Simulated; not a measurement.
# What other settings do to the phonons of As4C3 (built on the sites of a database entry of C3N4)

Aim: a phonon run on As4C3 (built on the sites of a database entry of C3N4) at the usual settings, then tests of other inputs against it.

Method: DFT PBEsol, scalar-relativistic, plane waves, PAW.

This is a report of a sequence of runs, with most program output left out.

The structure was built from a prototype and need not be the compound's stable phase.

## 1. Starting point

Symmetry: P-43m, No. 215, cubic system. The conventional cell has a = 4.539 Å, b = 4.539 Å, c = 4.539 Å, α = 90.00°, β = 90.00°, γ = 90.00°. C has 4 As at 2.03 Å nearest. Nearest to As lie 3 C at 2.03 Å. Farther neighbours are not listed.

## 2. Zone-centre response

The cell comes from relaxations at this level that are not shown. The zone centre comes first: it holds the modes that light can see, as far as symmetry allows. No field response is asked, since the mesh shows no gap.

File input.yaml:

```yaml
crystal:
  lattice:
    - [4.5390241658, 0.0, 0.0]
    - [0.0, 4.5390241658, 0.0]
    - [0.0, 0.0, 4.5390241658]
  atoms:
    - { symbol: C, position: [0.0, 0.0, 0.5] }
    - { symbol: C, position: [0.5, 0.0, 0.0] }
    - { symbol: C, position: [0.0, 0.5, 0.0] }
    - { symbol: As, position: [0.2726769789, 0.2726769789, 0.7273230211] }
    - { symbol: As, position: [0.7273230211, 0.7273230211, 0.7273230211] }
    - { symbol: As, position: [0.2726769789, 0.7273230211, 0.2726769789] }
    - { symbol: As, position: [0.7273230211, 0.2726769789, 0.2726769789] }
kpoints:
  mp_grid: { grid: [8, 8, 8] }
hamiltonian:
  xc: pbesol
scf:
  occupations: { method: methfessel_paxton, width: 0.2 }
output:
  eigenvalues: true
phonons:
  method: dfpt
```

Run with:

```console
$ dft run input.yaml --threads 8 --pin off --max-ram 14336MiB --backend cpu --events-out ev --progress --plain --runs-dir out
```

It took 63 s on 8 threads of AMD EPYC 7B13 (Zen 3), shared host; peak memory 3.5 GiB; 7.1 min of CPU time.

This step gave:

```
volume per atom                                         : 13.36 Å³
gap on the k-mesh                                       : 0 eV
sum-rule residual before enforcement                    : 7.29e-5 eV/Å²
point group                                             : -43m
highest optical mode at the zone centre (no LO-TO term) : 618.0 cm⁻¹
lowest optical zone-centre mode                         : 150.9 cm⁻¹
```

Patterns of degenerate modes are one choice out of their space. Modes at Γ, with each element's share of the kinetic energy:

| mode | frequency (cm⁻¹) | symmetry | C % | As % |
| --- | --- | --- | --- | --- |
| 1 | 0.0 | acoustic | 11 | 89 |
| 2 | 0.0 | acoustic | 11 | 89 |
| 3 | 0.0 | acoustic | 11 | 89 |
| 4 | 150.9 | T1 | 10 | 90 |
| 5 | 150.9 | T1 | 10 | 90 |
| 6 | 150.9 | T1 | 10 | 90 |
| 7 | 177.2 | T2 | 1 | 99 |
| 8 | 177.2 | T2 | 1 | 99 |
| 9 | 177.2 | T2 | 1 | 99 |
| 10 | 269.3 | E | 0 | 100 |
| 11 | 269.3 | E | 0 | 100 |
| 12 | 312.6 | A1 | 0 | 100 |
| 13 | 500.6 | T1 | 90 | 10 |
| 14 | 500.6 | T1 | 90 | 10 |
| 15 | 500.6 | T1 | 90 | 10 |
| 16 | 518.9 | T2 | 92 | 8 |
| 17 | 518.9 | T2 | 92 | 8 |
| 18 | 518.9 | T2 | 92 | 8 |
| 19 | 618.0 | T2 | 96 | 4 |
| 20 | 618.0 | T2 | 96 | 4 |
| 21 | 618.0 | T2 | 96 | 4 |

Displacements in mode 5 (150.9 cm⁻¹), the largest set to 1:
```
C1   0.00  0.88  0.00
C2   0.00 -0.88 -0.75
C3   0.00  0.00  0.75
As4  0.08  0.46  0.54
As5  1.00 -0.46 -0.54
As6 -0.08  0.46  0.54
As7 -1.00 -0.46 -0.54
```

Displacements in mode 9 (177.2 cm⁻¹), the largest set to 1:
```
C1   0.04  0.00 -0.02
C2  -0.65  0.00  0.00
C3   0.04  0.06  0.00
As4 -0.10  0.88 -0.82
As5 -0.04  0.94  0.82
As6  0.14 -0.94  1.00
As7  0.08 -0.88 -1.00
```

Before it was imposed, the acoustic sum rule was missed by 7.3e-5 eV/Å². Small misses are needed for a sound result but don't prove that mesh and cutoff are converged. The lowest optical mode is real, 151 cm⁻¹.

## 3. The dispersion

Stability and thermal properties need the whole zone. Linear response on a 2×2×2 q mesh gives force constants as far as a supercell of that size would.

input.yaml, as its differences from that of step 2:

```diff
@@ -23 +23,8 @@
   method: dfpt
+  qmesh: [2, 2, 2]
+  temperatures: { t_max: 1000, t_step: 50 }
+  qpath:
+    path:
+      - [[0.0, 0.0, 0.0], [0.0, 0.5, 0.0], [0.5, 0.5, 0.0], [0.0, 0.0, 0.0], [0.5, 0.5, 0.5], [0.0, 0.5, 0.0]]
+      - [[0.5, 0.5, 0.5], [0.5, 0.5, 0.0]]
+    npoints: 10
```

Wall time 2.7 min (8 threads); peak memory 2.9 GiB.

This step gave:

| Property | Result |
| --- | --- |
| sum-rule residual before enforcement | 2.74e-5 eV/Å² |
| lowest frequency on the path | 0 cm⁻¹ |
| highest frequency on the path or at a solved wavevector | 649.5 cm⁻¹ |
| mean frequency | 348.2 cm⁻¹ |
| Debye temperature (second moment) | 745 K |
| logarithmic mean frequency | 288.1 cm⁻¹ |
| lowest mode on the q mesh (acoustic modes at Γ apart) | 77.07 cm⁻¹ |
| zero-point energy per atom | 64.77 meV |
| heat capacity at 300 K | 19.26 J/(mol atoms K) |
| vibrational entropy at 300 K | 20.17 J/(mol atoms K) |
| edges of the widest gap between branches, on path and mesh | 312.6, 494.6 cm⁻¹ |

Frequencies (cm⁻¹) solved at each irreducible wavevector; negative means imaginary. Frequencies by wavevector, by row:

```
q in reciprocal lattice units  star  mode 1  mode 2  mode 3  mode 4  mode 19  mode 20  mode 21
                        0 0 0     1       0       0       0   150.9      618      618      618
                     0 0 -0.5     3   120.6   120.6   126.5   126.5    622.5    622.5    649.5
                  0 -0.5 -0.5     3   131.5   131.5   145.8   163.3    612.1    612.1    631.7
               -0.5 -0.5 -0.5     1    77.1    77.1    77.1   131.8    592.6    592.6    611.2
```

Symmetry leaves 4 wavevectors to solve. The lowest mode among them, the acoustic zeros apart, lies at q = (-0.5, -0.5, -0.5) and is real, 77.1 cm⁻¹.

## 4. Test: field response on

The change under test: field response on. The response to a static field needs a gap. Against the base run the input also has no q mesh and a cap on SCF iterations.

input.yaml, the sections that differ from step 3:

```yaml
scf:
  occupations: { method: methfessel_paxton, width: 0.2 }
  max_iter: 80
phonons:
  method: dfpt
  dielectric: true
  rigid_motions: translations
# crystal, kpoints, hamiltonian, output: as in step 3
```

It took 13 s on 8 threads; peak memory 1.1 GiB.

The run ended with an error after its SCF cycle had converged; no result of it is taken.

The fault put into the input: a field response asked of a metal.

## 5. Test: first element's mass doubled

The change under test: first element's mass doubled. Force constants stay, and frequencies scale with the masses.

input.yaml, as its differences from that of step 4:

```diff
@@ -19,3 +19,2 @@
   occupations: { method: methfessel_paxton, width: 0.2 }
-  max_iter: 80
 output:
@@ -24,3 +23,9 @@
   method: dfpt
-  dielectric: true
-  rigid_motions: translations
+  qmesh: [2, 2, 2]
+  temperatures: { t_max: 1000, t_step: 50 }
+  qpath:
+    path:
+      - [[0.0, 0.0, 0.0], [0.0, 0.5, 0.0], [0.5, 0.5, 0.0], [0.0, 0.0, 0.0], [0.5, 0.5, 0.5], [0.0, 0.5, 0.0]]
+      - [[0.5, 0.5, 0.5], [0.5, 0.5, 0.0]]
+    npoints: 10
+  masses: [{ species: C, mass: 24.022 }]
```

Wall time 2.5 min (8 threads); peak memory 2.8 GiB.

This step gave:

```yaml
sum_rule_residual_before_enforcement: 6.55e-5 eV/Å²
highest_frequency_on_the_path_or_at_a_solved_wavevector: 473.5 cm⁻¹
mean_frequency: 279.9 cm⁻¹
debye_temperature_second_moment: 570 K
logarithmic_mean_frequency: 248.4 cm⁻¹
highest_optical_mode_at_the_zone_centre_no_lo_to_term: 446.3 cm⁻¹
lowest_optical_zone_centre_mode: 143.6 cm⁻¹
lowest_mode_on_the_q_mesh_acoustic_modes_at_gamma_apart: 73.5 cm⁻¹
zero_point_energy_per_atom: 52.05 meV
heat_capacity_at_300_k: 21.11 J/(mol atoms K)
vibrational_entropy_at_300_k: 22.66 J/(mol atoms K)
edges_of_the_widest_gap_between_branches_on_path_and_mesh: 312.6, 365.8 cm⁻¹
```

Frequencies (cm⁻¹) solved at each irreducible wavevector; negative means imaginary. Frequencies by wavevector, by row:

| q in reciprocal lattice units | star | mode 1 | mode 2 | mode 3 | mode 4 | mode 19 | mode 20 | mode 21 |
| --- | --- | --- | --- | --- | --- | --- | --- | --- |
| 0 0 0 | 1 | 0 | 0 | 0 | 143.6 | 446.3 | 446.3 | 446.3 |
| 0 0 -0.5 | 3 | 116.9 | 116.9 | 121.5 | 121.5 | 449.1 | 449.1 | 473.5 |
| 0 -0.5 -0.5 | 3 | 127.5 | 127.5 | 141.2 | 156.7 | 448.4 | 448.4 | 454.4 |
| -0.5 -0.5 -0.5 | 1 | 73.5 | 73.5 | 73.5 | 128.6 | 439.4 | 439.4 | 439.4 |

With first element's mass doubled the modes on the same q mesh, paired by rank, move by up to 177.3 cm⁻¹.

## 6. What came out

```json
{
  "highest optical mode at the zone centre (no LO-TO term), base": "618 cm⁻¹",
  "lowest optical zone-centre mode, base": "151 cm⁻¹",
  "highest optical mode at the zone centre (no LO-TO term), first element's mass doubled": "446 cm⁻¹",
  "lowest optical zone-centre mode, first element's mass doubled": "144 cm⁻¹"
}
```

With field response on the run ended with an error: a field response asked of a metal. With first element's mass doubled the modes on the same q mesh, paired by rank, move by up to 177.3 cm⁻¹. With no gap, or one that is small against the smearing, the frequencies hang on the k mesh and the smearing, most of all near Kohn anomalies. The starting cell was built on a prototype and not taken from a measurement, so the phase need not exist. These are harmonic frequencies at zero temperature: anharmonic shifts, linewidths and thermal expansion are left out.

[Logs are printed without paths, hosts, clocks, repeated set-up lines and the standing remarks that a program may print on its own settings, such as how far it seeks lower states.]

[Hosts, paths, dates, database ids (printed as entryN), source tags and the programs' standing remarks are cut or masked in the printed files.]
